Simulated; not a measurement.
Records of electronic-structure calculations.

## Li4HfSc (built on the sites of a database entry of ScCu4Sn): from the cell to its phonons

It takes space group F-43m (No. 216, cubic). The conventional cell has a = 7.706 Å, b = 7.706 Å, c = 7.706 Å, α = 90.00°, β = 90.00°, γ = 90.00°. Nearest to Sc lie 12 Li at 3.20 Å and 4 Hf at 3.34 Å. Li has 6 Li at 2.71 to 2.74 Å and 3 Hf at 3.19 Å and 3 Sc at 3.20 Å nearest. Nearest to Hf lie 12 Li at 3.19 Å and 4 Sc at 3.34 Å. Farther neighbours are not listed.

```xyz
6
Lattice="0.0000 3.8529 3.8529 3.8529 0.0000 3.8529 3.8529 3.8529 0.0000" Properties=species:S:1:pos:R:3 pbc="T T T"
Sc    0.0000    0.0000    0.0000
Li    2.8949    2.8949    2.8949
Li    2.8949    4.8109    4.8109
Li    4.8109    4.8109    2.8949
Li    4.8109    2.8949    4.8109
Hf    5.7793    5.7793    5.7793
```

* method: DFT PBE, scalar-relativistic, plane waves, norm-conserving pseudopotentials
* program: unnamed code
* settings of one run: cutoff 1143 eV, 8×8×8 k-mesh, 2×2×2 q-mesh, Methfessel-Paxton occupations, smearing width 0.2 eV
* cost: 2 runs, 7 min in all on 8 threads of AMD EPYC 7R13 (Zen 3), shared host (the runs of this entry)
* notes: The structure was built from a prototype and need not be the compound’s stable phase. The program’s warnings: vibrations at or below zero. With no gap, or one that is small against the smearing, the frequencies hang on the k mesh and the smearing, most of all near Kohn anomalies. The phonon runs are without spin polarisation, although the cell has an odd electron count. Spin-orbit coupling is left out, which can matter for the heavy elements here. The starting cell was built on a prototype and not taken from a measurement, so the phase need not exist. These are harmonic frequencies at zero temperature: anharmonic shifts, linewidths and thermal expansion are left out.
* space group (within 0.01 Å): F-43m
* volume per atom: 19.1 Å³
* electronic character: no gap on this mesh
* highest optical mode at the zone centre (no LO-TO term): 491 cm⁻¹
* lowest optical zone-centre mode: 111 cm⁻¹
* lowest mode on the q mesh (acoustic modes at Γ apart): -12.6 cm⁻¹
* highest frequency on the path or at a solved wavevector: 492 cm⁻¹
* imaginary modes on the 2×2×2 q mesh: yes

Modes are clearly imaginary (beyond 10i cm⁻¹) at 1 of the 3 irreducible wavevectors, most at q = (0, 0, -0.5) (12.6i cm⁻¹), so this structure is not a minimum of the energy. The optical modes at Γ span 111 to 491 cm⁻¹.

[Logs are printed without paths, hosts, clocks, repeated set-up lines and the standing remarks that a program may print on its own settings, such as how far it seeks lower states.]

[Hosts, paths, dates, database ids (printed as entryN), source tags and the programs' standing remarks are cut or masked in the printed files.]
